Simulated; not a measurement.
# 2H-TaOS bilayer (2H stacking) in a perpendicular field, part 2 of 3

Wanted: the out-of-plane response of the 2H-TaOS bilayer (2H stacking). A positive field points along +c.

Plane-wave DFT, r2SCAN-D4, built-in PAW.

So far. Step 2 (Relaxing the slab): The lattice constant a goes from 3.182 to 3.133 Å.

### 3. Atoms held, field 0

A sawtooth potential applies the field, turning back in the middle of the vacuum. With the dipole correction the typed value is the field outside the slab. The induced dipole is small, so the SCF threshold is tight.

The cell differs from the one that the last finished run ended in (c 49.186 → 26.363 Å).

input.yaml reads:

```yaml
crystal:
  lattice:
    - [3.1326718186, 0.0, 0.0]
    - [-1.5663359093, 2.7129733766, 0.0]
    - [0.0, 0.0, 26.3629695551]
  atoms:
    - { symbol: S, position: [0.3333333333, 0.6666666667, 0.341387945], spin: 0.01 }
    - { symbol: Ta, position: [0.0, 0.0, 0.4042539617], spin: 0.23 }
    - { symbol: O, position: [0.3333333333, 0.6666666667, 0.4445173259], spin: 0.09 }
    - { symbol: S, position: [0.0, 0.0, 0.5554113816], spin: 0.01 }
    - { symbol: Ta, position: [0.3333333333, 0.6666666667, 0.6182107089], spin: 0.23 }
    - { symbol: O, position: [0.0, 0.0, 0.658612055], spin: 0.09 }
magnetization:
  spin_polarized: true
kpoints:
  mp_grid: { grid: [18, 18, 1] }
  band_path:
    path: [[0, 0, 0], [0.5, 0, 0], [0.33333333, 0.33333333, 0], [0, 0, 0]]
    npoints: 16
hamiltonian:
  xc: r2scan
  dispersion: d4
scf:
  occupations: { method: fermi_dirac, width: 0.05 }
  convergence: { dr2_threshold: 1.0e-10 }
efield:
  axis: 3
  dipole_correction: true
  ramp_position: 0.97
  ramp_width: 0.06
  amplitude: 0
output:
  dos: { projected: true, e_range: [-6, 5] }
  bader: true
  write_potential: true
  write_density: true
  volumetric_format: npy
  elf: true
```

Launch:

```
> dft run input.yaml --threads 4 --pin off --max-ram 12288MiB --backend cpu --events-out ev --progress --plain --runs-dir out
```

Numbers of over 12 decimals in the logs are rounded to 6 here.

What it wrote:

```text
[...]
Crystal: 6 atoms, lattice volume = 224.055 Å³
Basis set: ecut = 500 eV, 5689 PW (Γ), exchange–correlation on 96×96×800 points (64 copies of the dense FFT grid, shifted against one another)
Bands: 32, of which v1, the nominal top of the filled ones, is band 25 counted from 1 (24 counted from 0)
Symmetry: 6 space group operations
k-points: 37 of 324 (time reversal used)
[...]
Starting moments: Σ|m| = 0.66 μB on 6 of 6 sites
[...]
SCF iter   1: F=—  HF=-22834.299707 eV  |F-HF|=—  |Δ(HF+E_count)|=         —  Δρ=2.45e-2 (↑2.35e-2 ↓2.45e-2)  dr2=5.81e0  dr2_τ=1.27e-1  dr2_m=5.53e-3  M=0.535 μB ∫|m|=0.539 μB  β_m=1.00  ethr=3.10e-3  p=0.000 e·Å  D=5.06e-7 V/Å  ΔV_dip=-0.00 eV  dr2_dipole=1.05e-2  V_vac-E_F(+/−)=6.18/6.18 eV  ⟨swp⟩=9.2  Hψ=12966  notcnv=0
[...]
efield: sawtooth ramp at fractional position 0.9700 (set: `efield.ramp_position`, or a place that a band, a saddle search or an elastic batch's reference lends), width 0.0600; the density the first Hamiltonian is built on has a dipole p = 0.000 e·Å; the dipole correction subtracts the counter field D = 5.06e-7 V/Å, which shifts the + side's vacuum level by -0.00 eV against the − side's; the planar-averaged density in the ramp window peaks in size at 9.5e-7 e/Å³
[...]
SCF iter   2: F=—  HF=-22838.752595 eV  |F-HF|=—  |Δ(HF+E_count)|=    4.45e0  Δρ=1.37e-2 (↑1.37e-2 ↓1.36e-2)  dr2=1.78e0  dr2_τ=1.50e-2  dr2_m=5.24e-3  M=0.779 μB ∫|m|=0.783 μB  β_m=0.30  ethr=3.10e-3  p=-0.002 e·Å  D=-1.56e-3 V/Å  ΔV_dip=0.04 eV  dr2_dipole=1.02e-3  V_vac-E_F(+/−)=5.76/5.72 eV  ⟨swp⟩=2.9  Hψ=4807  notcnv=0  defer=133  κ⁻¹=1.0e0(r=1)
[...]
SCF iter  36: F=-22843.328521 eV  HF=-22843.328521 eV  |F-HF|=6.26e-10  |Δ(HF+E_count)|=  2.07e-10  Δρ=2.85e-8 (↑2.85e-8 ↓2.20e-8)  dr2=6.20e-12  dr2_τ=6.32e-14  dr2_m=1.91e-13  M=1.523 μB ∫|m|=1.577 μB  ethr=1.00e-12  p=-0.003 e·Å  D=-2.72e-3 V/Å  ΔV_dip=0.07 eV  dr2_dipole=1.33e-13  V_vac-E_F(+/−)=5.73/5.66 eV  ⟨swp⟩=9.6  Hψ=7849  notcnv=0
SCF 1 converged in 36 iterations: F = -22843.328521 eV  dr2 = 6.20e-12
[...]
the search or the solves at the SCF's close seem to have found levels that the self-consistency loop had missed (the run counts 1). By its estimate they hold under 1e-12 electrons; where the run keeps them, the occupations were computed again with them
[...]
this state was not tested for a lower state beside it, because the mixer in use, unlike msr1, does not test its closes by its own steps (another_mixer; see scf.mixing.algorithm and scf.lower_state_search)
NSCF: frozen V_eff on 49 k-points
efield: sawtooth ramp at fractional position 0.9700 (kept from the solve that this one continues, or follows in the run), width 0.0600; the density the first Hamiltonian is built on has a dipole p = -0.003 e·Å; the dipole correction subtracts the counter field D = -2.72e-3 V/Å, which shifts the + side's vacuum level by +0.07 eV against the − side's; the planar-averaged density in the ramp window peaks in size at 1.0e-6 e/Å³
SCF converged after 36 iterations
Magnetization: 1.5227 μB (25.7614 up, 24.2386 down)
Absolute magnetization: 1.5769 μB (∫|ρ↑−ρ↓|, with the PAW one-centre terms)
[...]
Per-site moments (μB) at R_I (Å): [(0.00815006, 1.011926), (0.235638, 0.865062), (0.090191, 0.865062), (0.00976067, 1.011437), (0.236955, 0.865822), (0.089758, 0.865822)]
Free energy (F): -22843.328521 eV
[...]
Internal energy: -22843.305914 eV  (E = F + TS)
E sigma→0 (E₀):  -22843.317218 eV
Entropy (-TS):   -0.022607 eV (-3.768 meV/atom)
Fermi energy:    1.254420 eV
Dipole field:    D = -0.002717 V/Å  (p = -0.003364 e·Å, saw-weighted, corrected)
Work function:   Φ+ = 5.7347 eV   Φ− = 5.6630 eV
Levels:          The Fermi level and band energies are counted from a zero that moves with the ramp; work functions are not
[...]
--- Band table (eV; the first three rows and the last of 74) ---
  k-point 0 ↑: bands = [... 21 lower, -0.5644, -0.5388, -0.5388, 1.8748, 2.2124, 4.5527, 4.5527, 4.6144, ... 3 higher]
  k-point 1 ↑: bands = [... 21 lower, -0.6976, -0.6092, -0.5834, 1.8576, 2.1189, 4.4389, 4.4992, 4.5011, ... 3 higher]
  k-point 2 ↑: bands = [... 21 lower, -1.0265, -0.7221, -0.6965, 1.7206, 1.8186, 4.2729, 4.3611, 4.4259, ... 3 higher]
  k-point 36 ↓: bands = [... 21 lower, -2.7391, -1.3210, -1.3134, 1.6610, 1.6676, 4.0478, 4.0696, 5.5557, ... 3 higher]
--- Bader charges: 6 sites ---
  site symbol  charge [e]  shift [e]    m [muB]
     0      S     -0.8617     0.0029     0.0624
     1     Ta      2.0899     0.0017     0.5569
     2      O     -1.2336     0.0012     0.1391
     3      S     -0.8571     0.0029     0.0654
     4     Ta      2.0908     0.0018     0.5590
     5      O     -1.2282     0.0012     0.1399
  estimated error of the sums over rays = 4.4e-4 e
```

Wall time 77 s (4 threads of Intel Xeon Platinum 8488C (Sapphire Rapids), shared host); peak memory 1.5 GiB.

This step gave:

| Quantity | Value |
| --- | --- |
| energy at zero smearing | -22843.3172 eV |
| total moment | 1.523 μB |
| site moments | 0.008150, 0.2356, 0.09019, 0.009761, 0.2370, 0.08976 μB |
| work function, upper face | 5.735 eV |
| work function, lower face | 5.663 eV |
| dipole along the normal | -0.003364 e·Å |
| step between the vacuum levels | 0.07162 eV |

Running mean over a fixed 2.5 Å (it still follows the layers) of the planar mean; the ramp of the sawtooth is left out. The electron's electrostatic potential energy less the Fermi level by z:

| z (Å) | electron's electrostatic potential energy less the Fermi level (eV) |
| --- | --- |
| 3.5 | 5.66 |
| 4.0 | 5.66 |
| 4.5 | 5.66 |
| 5.0 | 5.66 |
| 5.5 | 5.66 |
| 6.0 | 5.64 |
| 6.5 | 5.54 |
| 7.0 | 5.05 |
| 7.5 | 3.17 |
| 8.0 | 0.431 |
| 8.5 | -2.10 |
| 9.0 | -5.01 |
| 9.5 | -9.20 |
| 10.0 | -11.6 |
| 10.5 | -12.1 |
| 11.0 | -11.4 |
| 11.5 | -8.73 |
| 12.0 | -4.16 |
| 12.5 | -0.154 |
| 13.0 | 1.64 |
| 13.5 | 0.821 |
| 14.0 | -1.47 |
| 14.5 | -4.02 |
| 15.0 | -8.03 |
| 15.5 | -11.2 |
| 16.0 | -12.1 |
| 16.5 | -11.7 |
| 17.0 | -9.70 |
| 17.5 | -5.47 |
| 18.0 | -0.850 |
| 18.5 | 2.66 |
| 19.0 | 4.96 |
| 19.5 | 5.63 |
| 20.0 | 5.72 |
| 20.5 | 5.73 |
| 21.0 | 5.73 |
| 21.5 | 5.73 |
| 22.0 | 5.73 |
| 22.5 | 5.73 |
| 23.0 | 5.73 |

The density of states has structure finer than the step of the table below, so its rows give means over 0.2 eV, whole bins alone (the curve runs from -6 to 1.99 eV). Peaks (eV: height): total -5.53: 13.5, -5.37: 11.9, -3.30: 5.09, -2.53: 11.2, -2.25: 9.42, -0.87: 7.33, 0.12: 7.86; up -5.53: 10.4, -5.28: 3.68, -4.81: 2.23, -3.41: 2.36, -2.53: 7.21, -2.25: 5.90, -0.87: 7.33; down -5.86: 3.62, -5.37: 9.95, -5.01: 2.43, -3.30: 4.30, -2.42: 6.68, 0.12: 7.54.

Density of states against energy, zero at the Fermi level; means over each step; values in states/eV a cell:

| energy (eV) | total | up | down |
| --- | --- | --- | --- |
| -5.8 | 6.06 | 2.64 | 3.42 |
| -5.6 | 8.66 | 6.16 | 2.50 |
| -5.4 | 8.99 | 2.69 | 6.30 |
| -5.2 | 4.19 | 1.59 | 2.60 |
| -5.0 | 2.91 | 1.39 | 1.52 |
| -4.8 | 3.53 | 2.00 | 1.52 |
| -4.6 | 3.65 | 1.60 | 2.05 |
| -4.4 | 2.22 | 0.792 | 1.43 |
| -4.2 | 1.36 | 0.693 | 0.671 |
| -4.0 | 1.95 | 1.02 | 0.930 |
| -3.8 | 1.75 | 0.851 | 0.901 |
| -3.6 | 1.77 | 0.910 | 0.855 |
| -3.4 | 2.64 | 1.25 | 1.39 |
| -3.2 | 1.96 | 0.880 | 1.08 |
| -3.0 | 2.30 | 1.26 | 1.04 |
| -2.8 | 3.86 | 2.24 | 1.62 |
| -2.6 | 8.22 | 4.97 | 3.25 |
| -2.4 | 9.22 | 4.11 | 5.11 |
| -2.2 | 7.25 | 3.38 | 3.87 |
| -2.0 | 3.08 | 1.18 | 1.90 |
| -1.8 | 1.18 | 0.257 | 0.923 |
| -1.6 | 0.286 | 0 | 0.286 |
| -1.4 | 0 | 0 | 0 |
| -1.2 | 0.106 | 0.106 | 0 |
| -1.0 | 2.28 | 2.28 | 0 |
| -0.8 | 4.64 | 4.64 | 0 |
| -0.6 | 0.752 | 0.752 | 0 |
| -0.4 | 0.462 | 0.462 | 0 |
| -0.2 | 0.420 | 0.390 | 0.0305 |
| 0.0 | 2.85 | 0.333 | 2.51 |
| 0.2 | 4.36 | 0.310 | 4.05 |
| 0.4 | 1.75 | 0.306 | 1.44 |
| 0.6 | 0.728 | 0.257 | 0.470 |
| 0.8 | 0.492 | 0.109 | 0.383 |
| 1.0 | 0.350 | 0.0194 | 0.331 |
| 1.2 | 0.297 | 0 | 0.297 |
| 1.4 | 0.286 | 0 | 0.286 |
| 1.6 | 0.216 | 0 | 0.216 |
| 1.8 | 0.0758 | 0 | 0.0758 |

Projected DOS per atom over height of the atomic layer and energy from the Fermi level. Layers: S Ta O S Ta O from below.

Ten even steps from '_' (0.00 states/eV) to '@' (3.06 states/eV), each cell a mean:
```
____________
____________
____________
____________
__::____::__
__--____--__
____________
__--____--__
__..____..__
____________
..____..____
**::..**::..
%%..--%%..--
--____::____
::____::____
..____..____
..____..____
..__....__..
::__::::__--
..__::..__--
::--@@..--@@
::::++::::==
```
Columns: height of the atomic layer (Å) from 9 to 17.4 (not evenly spaced); rows upwards: energy from the Fermi level (eV) from -5.96 to 1.96.

Projected DOS per atom, spin up over height of the atomic layer and energy from the Fermi level. Layers: S Ta O S Ta O from below.

Ten even steps from '0' (0.00 states/eV) to '9' (1.51 states/eV), each cell a mean:
```
000000
000000
000000
000000
000000
000000
010010
161161
020030
000000
000000
520520
923923
311311
100100
100100
100100
100101
202203
102102
238139
225224
```
Columns: height of the atomic layer (Å) from 9 to 17.4 (not evenly spaced); rows upwards: energy from the Fermi level (eV) from -5.96 to 1.96.

Projected DOS per atom, spin down over height of the atomic layer and energy from the Fermi level. Layers: S Ta O S Ta O from below.

Values in states/eV, 22 rows by 6 columns, each cell a mean:
```
0.00 0.02 0.01 0.00 0.02 0.01
0.01 0.09 0.03 0.01 0.09 0.03
0.01 0.11 0.03 0.01 0.11 0.03
0.01 0.15 0.04 0.01 0.15 0.04
0.06 0.76 0.11 0.07 0.75 0.11
0.06 0.97 0.18 0.07 0.98 0.19
0.00 0.00 0.00 0.00 0.00 0.00
0.00 0.00 0.00 0.00 0.00 0.00
0.00 0.00 0.00 0.00 0.00 0.00
0.02 0.01 0.00 0.01 0.01 0.00
0.30 0.20 0.02 0.30 0.19 0.02
1.16 0.34 0.23 1.17 0.34 0.22
1.24 0.25 0.47 1.24 0.25 0.46
0.41 0.12 0.12 0.39 0.12 0.11
0.35 0.09 0.10 0.34 0.09 0.11
0.28 0.08 0.07 0.27 0.08 0.08
0.25 0.06 0.09 0.24 0.06 0.10
0.27 0.06 0.25 0.30 0.06 0.31
0.33 0.09 0.46 0.31 0.09 0.45
0.22 0.15 0.52 0.20 0.18 0.70
0.33 0.56 1.55 0.30 0.57 1.55
0.37 0.43 0.87 0.41 0.41 0.75
```
Columns: height of the atomic layer (Å) from 9 to 17.4 (not evenly spaced); rows upwards: energy from the Fermi level (eV) from -5.96 to 1.96.

Deep bands are left out, so band numbers here count from the lowest band kept and differ from the log's. The electronic bands at the labelled points (eV, zero at the Fermi level; # counts the bands kept):

| point | up #11 | up #12 | up #13 | up #14 | down #11 | down #12 | down #13 | down #14 |
| --- | --- | --- | --- | --- | --- | --- | --- | --- |
| Γ | -1.79 | -1.79 | 0.62 | 0.96 | -1.58 | -1.58 | 1.62 | 1.89 |
| halfway | -2.24 | -2.23 | -0.61 | -0.50 | -2.09 | -2.08 | 0.34 | 0.45 |
| M | -2.20 | -2.17 | -1.08 | -0.95 | -2.13 | -2.09 | -0.05 | 0.09 |
| halfway | -2.58 | -2.56 | -0.77 | -0.72 | -2.48 | -2.45 | 0.24 | 0.30 |
| K | -2.67 | -2.66 | -0.70 | -0.68 | -2.58 | -2.57 | 0.41 | 0.41 |
| halfway | -2.34 | -2.18 | -0.74 | -0.67 | -2.21 | -2.07 | 0.22 | 0.29 |
| Γ | -1.79 | -1.79 | 0.62 | 0.96 | -1.58 | -1.58 | 1.62 | 1.89 |

Spin density in the ca plane at fractional y = 0.667, with atoms of S and O and Ta within 0.2 Å of it.

Ten even steps from '0' (-0.01 e/Å³) to '9' (0.13 e/Å³), each cell a mean:
```
00000000000000000000001475210000000000233100
00000000000000000000001486210000000000233100
00000000000000000000001353111000000001255211
00000000000000000001000111122100000112267321
00000000000000000000000001596200000125743463
00000000000000000000000001697200000126843463
00000000000000000001000111132100000112357322
00000000000000000000001342111000000001255211
```
Columns run along c (16.0 Å, from fractional 0.07 to 0.68 of the cell), rows up along a (3.1 Å). Atoms in or near the plane, at fractional coordinates: S at (0.34, 0.33), O at (0.44, 0.33), Ta at (0.62, 0.33).

Valence density in the ca plane at fractional y = 0.667, with atoms of S and O and Ta within 0.2 Å of it. It is the smooth field of the valence electrons, not physical close to the nuclei.

Ten steps, logarithmic in the rise over the least value, from '0' (0.0 e/Å³) to '9' (6.0 e/Å³), each cell a mean:
```
00000000000001123334554321001245544334443200
00000000000000123334554321001245544333443200
00000000000001344444444432101234444454432100
00000000000013456654345775210123346787532100
00000000000013565564357997410112347999731000
00000000000013564564357997410112347999731000
00000000000013566654346775310123346888532100
00000000000001345544444443101234444555432100
```
Columns run along c (16.0 Å, from fractional 0.12 to 0.73 of the cell), rows up along a (3.1 Å). Atoms in or near the plane, at fractional coordinates: S at (0.34, 0.33), O at (0.44, 0.33), Ta at (0.62, 0.33).

Electrostatic potential energy in the ca plane at fractional y = 0.667, with atoms of S and O and Ta within 0.2 Å of it. With pseudopotentials it is smooth inside the atoms' cores, unlike the true potential.

Ten even steps from '0' (-44 eV) to '9' (7 eV), each cell a mean:
```
99999999999999999999987545789999998778888889
99999999999999999999987545789999998778888889
99999999999999999988788766789999998888765688
99999999999999999863257888656999999987411268
99999999999999999732216887201799999985100037
99999999999999999722216887101799999985100037
99999999999999999852247888636999999987300258
99999999999999999987788767789999998888755678
```
Columns run along c (16.0 Å, from fractional 0.07 to 0.68 of the cell; values clipped at the 3rd and 97th percentile), rows up along a (3.1 Å). Atoms in or near the plane, at fractional coordinates: S at (0.34, 0.33), O at (0.44, 0.33), Ta at (0.62, 0.33).

The work function of the upper face is 5.73 eV.

### 4. Single point, field 0.03 V/Å

Changes to input.yaml since step 3:

```diff
@@ -30,6 +30,4 @@
   ramp_width: 0.06
-  amplitude: 0
+  amplitude: 0.03
 output:
-  dos: { projected: true, e_range: [-6, 5] }
-  bader: true
   write_potential: true
@@ -37,2 +35 @@
   volumetric_format: npy
-  elf: true
```

What it wrote:

```text
[...]
Crystal: 6 atoms, lattice volume = 224.055 Å³
Basis set: ecut = 500 eV, 5689 PW (Γ), exchange–correlation on 96×96×800 points (64 copies of the dense FFT grid, shifted against one another)
Bands: 32, of which v1, the nominal top of the filled ones, is band 25 counted from 1 (24 counted from 0)
Symmetry: 6 space group operations
[...]
k-point 1 ↑: bands = [... 21 lower, -0.7020, -0.6139, -0.5878, 1.8537, 2.1151, 4.4351, 4.4947, 4.4968, ... 3 higher]
  k-point 2 ↑: bands = [... 21 lower, -1.0313, -0.7269, -0.7010, 1.7167, 1.8148, 4.2688, 4.3563, 4.4215, ... 3 higher]
  k-point 36 ↓: bands = [... 21 lower, -2.7425, -1.3237, -1.3202, 1.6564, 1.6640, 4.0432, 4.0670, 5.5509, ... 3 higher]
[key lines of the parts left out:]
SCF converged after 35 iterations
Magnetization: 1.5228 μB (25.7614 up, 24.2386 down)
Free energy (F): -22843.328628 eV
Fermi energy:    1.250764 eV
Dipole field:    D = 0.008499 V/Å  (p = 0.010524 e·Å, saw-weighted, corrected)
```

Wall time 63 s (4 threads); peak memory 1.5 GiB.

The dipole is 0.0105 e·Å, 0.0139 e·Å from its value without field.

### 5. Single point, field -0.03 V/Å

Changes to input.yaml since step 4:

```diff
@@ -30,3 +30,3 @@
   ramp_width: 0.06
-  amplitude: 0.03
+  amplitude: -0.03
 output:
```

What it wrote:

```text
[...]
Crystal: 6 atoms, lattice volume = 224.055 Å³
Basis set: ecut = 500 eV, 5689 PW (Γ), exchange–correlation on 96×96×800 points (64 copies of the dense FFT grid, shifted against one another)
Bands: 32, of which v1, the nominal top of the filled ones, is band 25 counted from 1 (24 counted from 0)
Symmetry: 6 space group operations
[...]
k-point 1 ↑: bands = [... 21 lower, -0.6933, -0.6046, -0.5790, 1.8614, 2.1226, 4.4425, 4.5037, 4.5055, ... 3 higher]
  k-point 2 ↑: bands = [... 21 lower, -1.0219, -0.7175, -0.6921, 1.7244, 1.8223, 4.2769, 4.3658, 4.4302, ... 3 higher]
  k-point 36 ↓: bands = [... 21 lower, -2.7358, -1.3183, -1.3067, 1.6656, 1.6711, 4.0524, 4.0721, 5.5606, ... 3 higher]
[key lines of the parts left out:]
SCF converged after 34 iterations
Magnetization: 1.5227 μB (25.7614 up, 24.2386 down)
Free energy (F): -22843.328830 eV
Fermi energy:    1.258021 eV
Dipole field:    D = -0.013941 V/Å  (p = -0.017262 e·Å, saw-weighted, corrected)
```

Run time: 60 s. Hardware: 4 threads; peak memory 1.5 GiB.

The dipole is -0.0173 e·Å, -0.0139 e·Å from its value without field.

### 6. Single point, field 0.15 V/Å

Changes to input.yaml since step 5:

```diff
@@ -28,5 +28,5 @@
   dipole_correction: true
-  ramp_position: 0.97
-  ramp_width: 0.06
-  amplitude: -0.03
+  ramp_position: 0.9378
+  ramp_width: 0.1096
+  amplitude: 0.15
 output:
```

What it wrote:

```text
[...]
Crystal: 6 atoms, lattice volume = 224.055 Å³
Basis set: ecut = 500 eV, 5689 PW (Γ), exchange–correlation on 96×96×800 points (64 copies of the dense FFT grid, shifted against one another)
Bands: 32, of which v1, the nominal top of the filled ones, is band 25 counted from 1 (24 counted from 0)
Symmetry: 6 space group operations
[...]
k-point 1 ↑: bands = [... 21 lower, -0.7012, -0.6140, -0.5870, 1.8565, 2.1185, 4.4385, 4.4949, 4.4977, ... 3 higher]
  k-point 2 ↑: bands = [... 21 lower, -1.0316, -0.7273, -0.7004, 1.7198, 1.8184, 4.2708, 4.3555, 4.4226, ... 3 higher]
  k-point 36 ↓: bands = [... 21 lower, -2.7374, -1.3286, -1.3160, 1.6561, 1.6684, 4.0434, 4.0753, 5.5495, ... 3 higher]
[key lines of the parts left out:]
SCF converged after 36 iterations
Magnetization: 1.5227 μB (25.7614 up, 24.2386 down)
Free energy (F): -22843.333227 eV
Fermi energy:    1.254479 eV
Dipole field:    D = 0.053404 V/Å  (p = 0.066125 e·Å, saw-weighted, corrected)
```

Run time: 63 s. Hardware: 4 threads; peak memory 1.5 GiB.

The dipole is 0.0661 e·Å, 0.0695 e·Å from its value without field.

### 7. Single point, field 0.25 V/Å

Changes to input.yaml since step 6:

```diff
@@ -30,3 +30,3 @@
   ramp_width: 0.1096
-  amplitude: 0.15
+  amplitude: 0.25
 output:
```

What it wrote:

```text
[...]
Crystal: 6 atoms, lattice volume = 224.055 Å³
Basis set: ecut = 500 eV, 5689 PW (Γ), exchange–correlation on 96×96×800 points (64 copies of the dense FFT grid, shifted against one another)
Bands: 32, of which v1, the nominal top of the filled ones, is band 25 counted from 1 (24 counted from 0)
Symmetry: 6 space group operations
[...]
k-point 1 ↑: bands = [... 21 lower, -0.7044, -0.6181, -0.5902, 1.8548, 2.1174, 4.4369, 4.4908, 4.4945, ... 3 higher]
  k-point 2 ↑: bands = [... 21 lower, -1.0357, -0.7316, -0.7039, 1.7184, 1.8174, 4.2682, 4.3505, 4.4196, ... 3 higher]
  k-point 36 ↓: bands = [... 21 lower, -2.7370, -1.3396, -1.3135, 1.6517, 1.6681, 4.0395, 4.0781, 5.5441, ... 3 higher]
[key lines of the parts left out:]
SCF converged after 35 iterations
Magnetization: 1.5226 μB (25.7613 up, 24.2387 down)
Free energy (F): -22843.342157 eV
Fermi energy:    1.253445 eV
Dipole field:    D = 0.090831 V/Å  (p = 0.112468 e·Å, saw-weighted, corrected)
```

Elapsed: 64 s, on 4 threads; peak memory 1.5 GiB; 4.1 min of CPU time.

The dipole is 0.112 e·Å, 0.116 e·Å from its value without field.

(Continued in part 3 of 3.)

[Logs are printed without paths, hosts, clocks, repeated set-up lines and the standing remarks that a program may print on its own settings, such as how far it seeks lower states.]

[Hosts, paths, dates, database ids (printed as entryN), source tags and the programs' standing remarks are cut or masked in the printed files.]

[Maps of the electrostatic potential energy from the program leave out the sawtooth potential of an applied field or a dipole correction, so their vacuum need not be flat; planar profiles and work functions include it.]
